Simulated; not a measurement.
# Stack of 1T-CdCl2 under alpha-Al2Se3 ferroelectric layer, shifted by two thirds of the diagonal in a perpendicular field

What dipole does a perpendicular field induce in the stack of 1T-CdCl2 under alpha-Al2Se3 ferroelectric layer, shifted by two thirds of the diagonal, and does the gap follow? A positive field points along +c.

Method: plane-wave DFT, PBE-D3(BJ), built-in PAW.

## 1. The starting structure

The cell holds 8 atoms: 2 Cl, 1 Cd, 3 Se and 2 Al. Its edges and angles: a = 3.850 Å, b = 3.850 Å, c = 54.001 Å, α = 90.0°, β = 90.0°, γ = 120.0°. Regions: layer 1: 1T-CdCl2, 3 atoms (2 Cl and 1 Cd); layer 2: alpha-Al2Se3 ferroelectric layer, 5 atoms (3 Se and 2 Al). Vacuum lies along c.

Structure file:

```cif
data_structure
_symmetry_space_group_name_H-M 'P 1'
_symmetry_Int_Tables_number 1
_cell_length_a 3.8500
_cell_length_b 3.8500
_cell_length_c 54.0010
_cell_angle_alpha 90.000
_cell_angle_beta 90.000
_cell_angle_gamma 120.000
_cell_volume 693.19
loop_
_atom_site_label
_atom_site_type_symbol
_atom_site_fract_x
_atom_site_fract_y
_atom_site_fract_z
_atom_site_occupancy
Cl1 Cl 0.66667 0.33333 0.39351 1
Cd2 Cd 0.00000 0.00000 0.41007 1
Cl3 Cl 0.33333 0.66667 0.42664 1
Se4 Se 0.66667 0.33333 0.48404 1
Al5 Al 0.00000 0.00000 0.50756 1
Se6 Se 0.00000 0.00000 0.55219 1
Al7 Al 0.33333 0.66667 0.58334 1
Se8 Se 0.66667 0.33333 0.60649 1
```

## 2. Relaxing the slab

The starting cell is a guess, so the in-plane lattice and the atoms are relaxed first, with the slab cut off from its images along the normal.

input.yaml

```yaml
crystal:
  lattice:
    - [3.85, 0.0, 0.0]
    - [-1.925, 3.3341978046, 0.0]
    - [0.0, 0.0, 54.0009728425]
  atoms:
    - { symbol: Cl, position: [0.6666666667, 0.3333333333, 0.3935114292] }
    - { symbol: Cd, position: [0.0, 0.0, 0.4100745973] }
    - { symbol: Cl, position: [0.3333333333, 0.6666666667, 0.4266377654] }
    - { symbol: Se, position: [0.6666666667, 0.3333333333, 0.4840441386] }
    - { symbol: Al, position: [0.0, 0.0, 0.5075619904] }
    - { symbol: Se, position: [0.0, 0.0, 0.552190816] }
    - { symbol: Al, position: [0.3333333333, 0.6666666667, 0.5833408397] }
    - { symbol: Se, position: [0.6666666667, 0.3333333333, 0.6064885708] }
  periodic: [true, true, false]
kpoints:
  mp_grid: { grid: [12, 12, 1] }
hamiltonian:
  xc: pbe
  dispersion: d3bj
scf:
  occupations: { method: fermi_dirac, width: 0.05 }
  convergence: { dr2_threshold: 1.0e-09 }
relax:
  f_tol: 0.004
  max_steps: 90
  cell: {}
output:
  write_potential: true
  write_density: true
  volumetric_format: npy
```

Command:

```bash
$ dft run input.yaml --threads 4 --pin off --max-ram 8192MiB --backend cpu --events-out ev --progress --plain --runs-dir out
```

Numbers of over 12 decimals in the logs are rounded to 6 here.

Output:

```text
Warning: relax.cell: scf.convergence.dr2_threshold = 1e-9 eV is looser than the 1.73050861557e-10 eV advised for a relaxation that steers and ends on the stress (1e-10 eV for each atom of the cell: 8, times the square of relax.cell.stress_2d_tol = 0.05 N/m over 21.5 Å (the atoms' height at the walk's start and 5 Å past either face), 2.325e-2 GPa, over a crystal's default 0.05). What an SCF threshold leaves in a stress goes as its square root, and in the free energy as the threshold itself, and one threshold admits the most on a small cell: [figures from the program's tests cut] Set scf.convergence.dr2_threshold to 1.73050861557e-10 eV or tighter. [rest of the remark cut]
Engine: dft, x86_64-unknown-linux-gnu
Pseudopotentials: kind: paw
Pseudopotential: Cl, paw, valence charge 7, recommended cutoff 420 eV (normal), Cl.paw
Pseudopotential: Cd, paw, valence charge 20, recommended cutoff 420 eV (normal), Cd.paw
Pseudopotential: Se, paw, valence charge 16, recommended cutoff 420 eV (normal), Se.paw
Pseudopotential: Al, paw, valence charge 3, recommended cutoff 420 eV (normal), Al.paw
Functional definition: PBE
  parameter kappa = 0.804
  parameter beta = 0.066725
  exchange = pbe_x(kappa = kappa, mu = beta*pi^2/3)
  correlation = pbe_c(beta = beta)
Crystal: 8 atoms, lattice volume = 693.192 Å³
Basis set: ecut = 420 eV, 13573 PW (Γ), exchange–correlation on 54×54×750 points (8 copies of the dense FFT grid, shifted against one another)
Bands: 53, of which v1, the nominal top of the filled ones, is band 44 counted from 1 (43 counted from 0)
Symmetry: 6 space group operations
Space group: P3m1 (ITA 156), of the structure as read, at distance tolerance 8.9e-5 Å
k-points: 19 of 144 (time reversal used)
Non-local potential: Cl, projectors of the file, l = 0: 2, l = 1: 2, l = 2: 2
Non-local potential: Cd, projectors of the file, l = 0: 3, l = 1: 2, l = 2: 2, l = 3: 1
Non-local potential: Se, projectors of the file, l = 0: 2, l = 1: 2, l = 2: 3, l = 3: 1
Non-local potential: Al, projectors of the file, l = 0: 2, l = 1: 2, l = 2: 1
PAW form: soft (Blöchl's): semilocal exchange-correlation on the pseudo side does not see the compensation charge
PAW one-centre angular grid: Cl, 110 points (default); XC on 64 Gauss nodes
PAW one-centre angular grid: Cd, 590 points (default); XC on 64 Gauss nodes
PAW one-centre angular grid: Se, 590 points (default); XC on 64 Gauss nodes
PAW one-centre angular grid: Al, 110 points (default); XC on 64 Gauss nodes
Initial density: superposition of atomic densities (neutral atoms: chi_scale 0, normalization atom), corrected by the library's trained network
Initial wavefunctions: pseudopotential atomic-orbital guess
Functional: x = pbe(κ = 0.804, μ = 0.219515), c = pbe(β = 0.066725)
SCF iter   1: F=—  HF=-27902.567706 eV  |F-HF|=—  |Δ(HF+E_count)|=         —  Δρ=1.37e-3  dr2=3.75e-1  ethr=1.77e-3  ⟨swp⟩=15.2  Hψ=6207  notcnv=0  defer=11
preconditioner: auto → Resta (q_TF=auto, 1.934 Å⁻¹)  ε∞=1.9  [insulator: Δε(μ)=1.811 eV  Ē_g=10.687 eV  σ=0.050 eV  W_gap=1.00  n_scr=74 (ndim 8)  ℏωp=10.0 eV  f_vac=0.723  D(μ)=0.00/eV (n_scr^D=0)  ε∞_Penn≈1.9  vacuum switching on, ρ_ref=8.3e-3 e/Å³]
SCF iter   2: F=—  HF=-27902.632139 eV  |F-HF|=—  |Δ(HF+E_count)|=   6.44e-2  Δρ=3.03e-3  dr2=1.20e0  ethr=4.26e-4  ⟨swp⟩=4.8  Hψ=1814  notcnv=0  defer=58  recentre
SCF iter   3: F=—  HF=-27902.528737 eV  |F-HF|=—  |Δ(HF+E_count)|=   1.03e-1  Δρ=5.24e-4  dr2=1.67e-2  ethr=4.26e-4  ⟨swp⟩=4.1  Hψ=1502  notcnv=0  defer=54
SCF iter   4: F=—  HF=-27902.526871 eV  |F-HF|=—  |Δ(HF+E_count)|=   1.87e-3  Δρ=2.32e-4  dr2=8.14e-4  ethr=1.90e-5  ⟨swp⟩=3.0  Hψ=1755  notcnv=0  defer=62
SCF iter   5: F=—  HF=-27902.527042 eV  |F-HF|=—  |Δ(HF+E_count)|=   1.71e-4  Δρ=1.40e-4  dr2=2.73e-4  ethr=9.25e-7  ⟨swp⟩=3.1  Hψ=1965  notcnv=0  defer=62
SCF iter   6: F=—  HF=-27902.527081 eV  |F-HF|=—  |Δ(HF+E_count)|=   3.85e-5  Δρ=6.60e-5  dr2=1.35e-4  ethr=3.10e-7  ⟨swp⟩=2.6  Hψ=1850  notcnv=0  defer=62
SCF iter   7: F=—  HF=-27902.527060 eV  |F-HF|=—  |Δ(HF+E_count)|=   2.06e-5  Δρ=2.39e-5  dr2=2.00e-5  ethr=1.53e-7  ⟨swp⟩=2.9  Hψ=1377  notcnv=0  defer=62
SCF iter   8: F=—  HF=-27902.527119 eV  |F-HF|=—  |Δ(HF+E_count)|=   5.91e-5  Δρ=8.81e-6  dr2=1.63e-6  ethr=2.28e-8  ⟨swp⟩=2.9  Hψ=1844  notcnv=0  defer=62
SCF iter   9: F=—  HF=-27902.527083 eV  |F-HF|=—  |Δ(HF+E_count)|=   3.60e-5  Δρ=2.78e-6  dr2=8.28e-8  ethr=1.85e-9  ⟨swp⟩=3.3  Hψ=1893  notcnv=0  defer=63
SCF iter  10: F=—  HF=-27902.527083 eV  |F-HF|=—  |Δ(HF+E_count)|=   8.36e-8  Δρ=1.05e-6  dr2=1.71e-8  ethr=9.40e-11  ⟨swp⟩=3.2  Hψ=2074  notcnv=0  defer=63
SCF iter  11: F=—  HF=-27902.527083 eV  |F-HF|=—  |Δ(HF+E_count)|=   8.28e-9  Δρ=4.13e-7  dr2=1.18e-8  ethr=1.94e-11  ⟨swp⟩=3.7  Hψ=2219  notcnv=0  defer=63
SCF iter  12: F=-27902.527083 eV  HF=-27902.527083 eV  |F-HF|=5.20e-10  |Δ(HF+E_count)|=  2.73e-10  Δρ=1.74e-7  dr2=4.54e-10  ethr=1.14e-12  ⟨swp⟩=10.1  Hψ=7388  notcnv=0
SCF 1 converged in 12 iterations: F = -27902.527083 eV  dr2 = 4.54e-10
  greatest PAW one-centre occupation: 1.000 electrons in one spin orbital (limit 2), on the Cd atom at site 1 (counted from 0), in its partial waves of l = 0
relax step   1: F+E_penalty+E_count = -27902.52708332 eV  Δ(F+E_penalty+E_count) = +0.000e0 eV  max|allowed force component| = 4.493e0 eV/Å  Δτ_max = 0.0000 Å  P = +11.301 N/m  Ω = 693.192 Å³  fix = [c, alpha, beta]  reactions: c +0.000 N/m  (12 SCF iters, accepted)
Crystal: 8 atoms, lattice volume = 698.736 Å³
Basis set: ecut = 420 eV, 13753 PW (Γ), exchange–correlation on 54×54×750 points (8 copies of the dense FFT grid, shifted against one another)
Initial density: handed on by an earlier stage of this run
Initial wavefunctions: those handed on with the density
iter 1 solved again at ethr=7.52e-5 eV; its pass at ethr=3.10e-3 eV (dr2=6.61e-2 eV) is discarded
SCF iter   1: F=—  HF=-27904.045806 eV  |F-HF|=—  |Δ(HF+E_count)|=         —  Δρ=2.81e-3  dr2=6.93e-2  ethr=7.52e-5  ⟨swp⟩=4.8  Hψ=5816  notcnv=0
preconditioner: auto → Resta (q_TF=auto, 1.932 Å⁻¹)  ε∞=1.8  [insulator: Δε(μ)=1.551 eV  Ē_g=10.797 eV  σ=0.050 eV  W_gap=1.00  n_scr=74 (ndim 8)  ℏωp=9.9 eV  f_vac=0.721  D(μ)=0.00/eV (n_scr^D=0)  ε∞_Penn≈1.8  vacuum switching on, ρ_ref=8.5e-3 e/Å³]
SCF iter   2: F=—  HF=-27904.030457 eV  |F-HF|=—  |Δ(HF+E_count)|=   1.53e-2  Δρ=1.41e-3  dr2=1.96e-2  ethr=7.52e-5  ⟨swp⟩=4.6  Hψ=2387  notcnv=0  defer=28
SCF iter   3: F=—  HF=-27904.031746 eV  |F-HF|=—  |Δ(HF+E_count)|=   1.29e-3  Δρ=8.12e-4  dr2=3.78e-2  ethr=2.23e-5  ⟨swp⟩=2.9  Hψ=1586  notcnv=0  defer=61
[...]
relax step   8: F+E_penalty+E_count = -27905.10038036 eV  Δ(F+E_penalty+E_count) = -1.238e-3 eV  max|allowed force component| = 1.657e-2 eV/Å  Δτ_max = 0.0550 Å  P = -0.035 N/m  Ω = 664.519 Å³  energy of the carried Pulay correction = +1.246e-3 eV  fix = [c, alpha, beta]  reactions: c -0.000 N/m  (10 SCF iters, accepted)
relax step   9: F+E_penalty+E_count = -27905.10044154 eV  Δ(F+E_penalty+E_count) = -6.118e-5 eV  max|allowed force component| = 7.605e-3 eV/Å  Δτ_max = 0.0055 Å  P = +0.032 N/m  Ω = 663.703 Å³  energy of the carried Pulay correction = +1.282e-3 eV  fix = [c, alpha, beta]  reactions: c +0.000 N/m  (8 SCF iters, accepted)
relax step  10: F+E_penalty+E_count = -27905.10044306 eV  Δ(F+E_penalty+E_count) = -1.518e-6 eV  max|allowed force component| = 9.540e-4 eV/Å  Δτ_max = 0.0016 Å  P = +0.002 N/m  Ω = 664.053 Å³  energy of the carried Pulay correction = +1.267e-3 eV  fix = [c, alpha, beta]  reactions: c +0.000 N/m  (7 SCF iters, accepted)
Initial wavefunctions: pseudopotential atomic-orbital guess (no wavefunctions were taken with the density)
iter 1 solved again at ethr=1.92e-6 eV; its pass at ethr=3.10e-3 eV (dr2=1.69e-3 eV) is discarded
SCF iter   1: F=—  HF=-27905.099421 eV  |F-HF|=—  |Δ(HF+E_count)|=         —  Δρ=2.93e-5  dr2=9.53e-7  ethr=1.92e-6  ⟨swp⟩=4.8  Hψ=10045  notcnv=0
eigensolver tolerance schedule: the retry pair's looser diagonalisation over-reported the residual by 1768.93 of it (diagonalisation noise at an unbounded share of the residual, at the tolerance the schedule requests for it); recorded, not acted on — ethr = c·dr2/N_el stays at c = 1.0e-1
preconditioner: auto → Resta (q_TF=auto, 1.948 Å⁻¹)  ε∞=1.9  [insulator: Δε(μ)=0.828 eV  Ē_g=10.948 eV  σ=0.050 eV  W_gap=1.00  n_scr=62 (ndim 8)  ℏωp=10.2 eV  f_vac=0.709  D(μ)=0.00/eV (n_scr^D=0)  ε∞_Penn≈1.9  vacuum switching on, ρ_ref=8.7e-3 e/Å³]
SCF iter   2: F=—  HF=-27905.099349 eV  |F-HF|=—  |Δ(HF+E_count)|=   7.19e-5  Δρ=1.35e-5  dr2=3.32e-7  ethr=1.08e-9  ⟨swp⟩=4.5  Hψ=3033  notcnv=0
SCF iter   3: F=—  HF=-27905.099349 eV  |F-HF|=—  |Δ(HF+E_count)|=   3.95e-7  Δρ=5.10e-6  dr2=4.19e-7  ethr=3.78e-10  ⟨swp⟩=3.0  Hψ=1503  notcnv=0
SCF iter   4: F=—  HF=-27905.099349 eV  |F-HF|=—  |Δ(HF+E_count)|=   2.99e-8  Δρ=2.51e-6  dr2=3.09e-7  ethr=3.78e-10  ⟨swp⟩=2.5  Hψ=1237  notcnv=0
SCF iter   5: F=—  HF=-27905.099349 eV  |F-HF|=—  |Δ(HF+E_count)|=   2.06e-8  Δρ=1.10e-6  dr2=3.46e-8  ethr=3.51e-10  ⟨swp⟩=1.3  Hψ=1021  notcnv=0
iter 6 met the thresholds in force, and the SCF goes on: an eigenvalue changes by 1.72 meV, over its tolerance of 1.14 meV (output.eigenvalues, Limitations)
SCF iter   6: F=-27905.099349 eV  HF=-27905.099349 eV  |F-HF|=9.60e-10  |Δ(HF+E_count)|=  8.37e-11  Δρ=3.68e-7  dr2=7.09e-10  ethr=1.14e-12  ⟨swp⟩=16.9  Hψ=8668  notcnv=0
SCF iter   7: F=-27905.099349 eV  HF=-27905.099349 eV  |F-HF|=1.20e-10  |Δ(HF+E_count)|=  6.51e-10  Δρ=1.58e-7  dr2=5.14e-11  ethr=1.00e-12  ⟨swp⟩=7.5  Hψ=5563  notcnv=0
SCF 11 converged in 7 iterations: F = -27905.099349 eV  dr2 = 5.14e-11
relax step  11: F+E_penalty+E_count = -27905.09934906 eV  Δ(F+E_penalty+E_count) = +1.094e-3 eV  max|allowed force component| = 9.551e-4 eV/Å  Δτ_max = 0.0000 Å  P = -0.006 N/m  Ω = 664.053 Å³  fix = [c, alpha, beta]  reactions: c -0.000 N/m  stress off target by 5.64e-3 N/m on what of the cell is left free  SCF on the basis re-selected at this cell (its energy is not comparable with the rows above)  (7 SCF iters)
basis re-selected at this cell: Δ(F+E_penalty+E_count) = +1.094e-3 eV, ΔP = -0.008 N/m vs the last step (what re-selecting the basis moved, of the pressure what is left beyond the Pulay correction that the steps carried, after the strain that the cell walked since its last selection, with what the two solves' SCF thresholds leave and, on support functions, any second-order correction that the steps lacked; it is no m [...]
WARN: The output density's exchange-correlation potential varies sharply where the density is thin. Do not read a vacuum level from v_tot or v_xc, or from such a field of the output density. On a cell that repeats whose density bears no net charge and no dipole along the vacuum's axis use v_es (v_loc + v_h of the components); under efield.dipole_correction with no amplitude use v_es + v_field, which holds any externa [...]
SCF converged after 7 iterations
an eigenvalue changed by more than its tolerance at an iteration that met the thresholds in force, so the SCF went on 1 time: the last check found none over its tolerance
Free energy (F): -27905.099349 eV
Harris-Foulkes:  -27905.099349 eV  (|F-HF|=1.20e-10)
Internal energy: -27905.099337 eV  (E = F + TS)
E sigma→0 (E₀):  -27905.099343 eV
Entropy (-TS):   -0.000013 eV (-0.002 meV/atom)
Fermi energy:    -5.121911 eV
--- Per-component energies (eV) ---
  E_band       = -2835.974351
  E_kinetic    = 1231.166047
  E_local      = -496915.793420  (includes V_loc(G=0)·N_el)
  E_nonlocal   = -1676.297570
  E_hartree    = 247614.393868
  E_xc         = -783.687841
  E_vxc        = -818.956569  (∫ρ·V_xc dr)
  E_paw        = -12070.860230  (= ΣΔE_a)
  E_vpaw       = 115.121931  (= ΣTr[D̂ρ^β])
  E_aug_tail   = -0.001605  (compensation charges beyond the density's cutoff)
  E_ewald      = 234698.052568
  E_disp       = -2.071153  (pairwise vdW)
  E_smearing   = -0.000013  (= −TS)
  E_closure    = -0.000000  (closes the sum)
  Σ components = -27905.099349   (vs F -27905.099349, Δ=0.00e0)
--- Forces (eV/Å), atoms counted from 1 ---
  atom   1  Cl     0.00000000    -0.00000000     0.00006901
  atom   2  Cd    -0.00000000     0.00000000    -0.00017133
  atom   3  Cl     0.00000000     0.00000000    -0.00005502
  atom   4  Se    -0.00000000    -0.00000000    -0.00006421
  atom   5  Al     0.00000000     0.00000000     0.00095579
  atom   6  Se    -0.00000000    -0.00000000    -0.00062748
  atom   7  Al     0.00000000    -0.00000000     0.00004391
  atom   8  Se     0.00000000     0.00000000    -0.00014483
  max |Σ_I F_I| component: 5.84e-6 eV/Å
--- 2D stress c σ (N/m, compression-positive) ---
       -0.005642       0.000000       0.000000
        0.000000      -0.005642       0.000000
        0.000000       0.000000      -0.000000
  P = ½ c Tr σ = -0.0056 N/m
--- Band table (eV; the first three rows and the last of 19) ---
  k-point 0: bands = [... 40 lower, -6.0707, -6.0707, -5.6484, -5.6484, -4.7681, -3.6634, -2.5432, -2.3986, ... 5 higher]
  k-point 1: bands = [... 40 lower, -6.3938, -6.2685, -5.9685, -5.5956, -4.5669, -3.2667, -2.2400, -2.0930, ... 5 higher]
  k-point 2: bands = [... 40 lower, -6.7690, -6.6366, -6.3320, -5.6076, -4.1594, -2.8290, -2.0872, -1.6990, ... 5 higher]
  k-point 18: bands = [... 40 lower, -8.3283, -8.1574, -7.5132, -5.9415, -3.5175, -3.3648, -2.3127, -0.8871, ... 5 higher]
  the weakly bound empty levels are not read free of the cell's end (no_gap_told)
--- Relaxed structure (10 steps of the walk, 9 accepted, 1 SCFs on fresh bases) ---
  F+E_penalty+E_count = -27905.09934906 eV   max|allowed force component| = 9.551e-4 eV/Å   (the final SCF, on the basis selected at the relaxed cell)
  cell:  # Å, volume = 664.0529 Å³
    - [3.768211, 0.0, 0]
    - [-1.884106, 3.263367, 0]
    - [0, 0, 54.0009728425]
  atoms:
    - { symbol: Cl, position: [0.666667, 0.333333, 0.377806] }
    - { symbol: Cd, position: [-2.2551405187698492e-17, -1.850371707681668e-17, 0.405522] }
    - { symbol: Cl, position: [0.333333, 0.666667, 0.433107] }
    - { symbol: Se, position: [0.666667, 0.333333, 0.490995] }
    - { symbol: Al, position: [-2.2551405187698492e-17, -1.850371707681668e-17, 0.511844] }
    - { symbol: Se, position: [-2.2551405187698492e-17, -1.850371707681668e-17, 0.554668] }
    - { symbol: Al, position: [0.333333, 0.666667, 0.583639] }
    - { symbol: Se, position: [0.666667, 0.333333, 0.606269] }
```

It took 6.9 min on 4 threads of AMD EPYC (Zen 3), shared host; peak memory 1.4 GiB; 26 min of CPU time.

The steps of the relaxation:

| step | energy less that of the first step (eV) | largest force component (eV/Å) | volume (Å³) |
| --- | --- | --- | --- |
| 1 | 0.0000 | 4.4929 | 693.19 |
| 2 | -1.5008 | 2.5607 | 698.74 |
| 3 | -2.2689 | 1.1368 | 692.49 |
| 4 | -2.5364 | 0.2525 | 677.85 |
| 5 | -2.5698 | 0.1174 | 667.22 |
| 6 | -2.5683 | 0.2388 | 662.63 |
| 7 | -2.5721 | 0.0229 | 665.86 |
| 8 | -2.5733 | 0.0166 | 664.52 |
| 9 | -2.5734 | 0.0076 | 663.70 |
| 10 | -2.5734 | 0.0010 | 664.05 |
| 11* | -2.5723 | 0.0010 | 664.05 |

Relaxation steps marked * repeat the geometry before them on a plane-wave basis chosen anew for their cell, so energy and pressure can jump there. Relaxation step 6 was tried and not accepted.

The run keeps the 6 symmetry operations that it works with, so distortions that break them were not tested.

| cell as run | before | after | change |
| --- | --- | --- | --- |
| a (Å) | 3.850 | 3.768 | -2.1 % |
| b (Å) | 3.850 | 3.768 | -2.1 % |

The atoms that moved most (Å, along periodic axes as changes of fractional coordinates times the final cell, across vacuum about the mean position):

| atom | dx | dy | dz | length |
| --- | --- | --- | --- | --- |
| Cl1 | 0.000 | 0.000 | -0.848 | 0.848 |
| Se4 | 0.000 | 0.000 | 0.375 | 0.375 |
| Cl3 | 0.000 | 0.000 | 0.349 | 0.349 |
| Cd2 | 0.000 | 0.000 | -0.246 | 0.246 |
| Al5 | 0.000 | 0.000 | 0.231 | 0.231 |
| Se6 | 0.000 | 0.000 | 0.134 | 0.134 |
| Al7 | 0.000 | 0.000 | 0.016 | 0.016 |
| Se8 | 0.000 | 0.000 | -0.012 | 0.012 |

The lattice constant a goes from 3.850 to 3.768 Å.

(Continued in part 2 of 2.)

[Logs are printed without paths, hosts, clocks, repeated set-up lines and the standing remarks that a program may print on its own settings, such as how far it seeks lower states.]

[Hosts, paths, dates, database ids (printed as entryN), source tags and the programs' standing remarks are cut or masked in the printed files.]

[Maps of the electrostatic potential energy from the program leave out the sawtooth potential of an applied field or a dipole correction, so their vacuum need not be flat; planar profiles and work functions include it.]
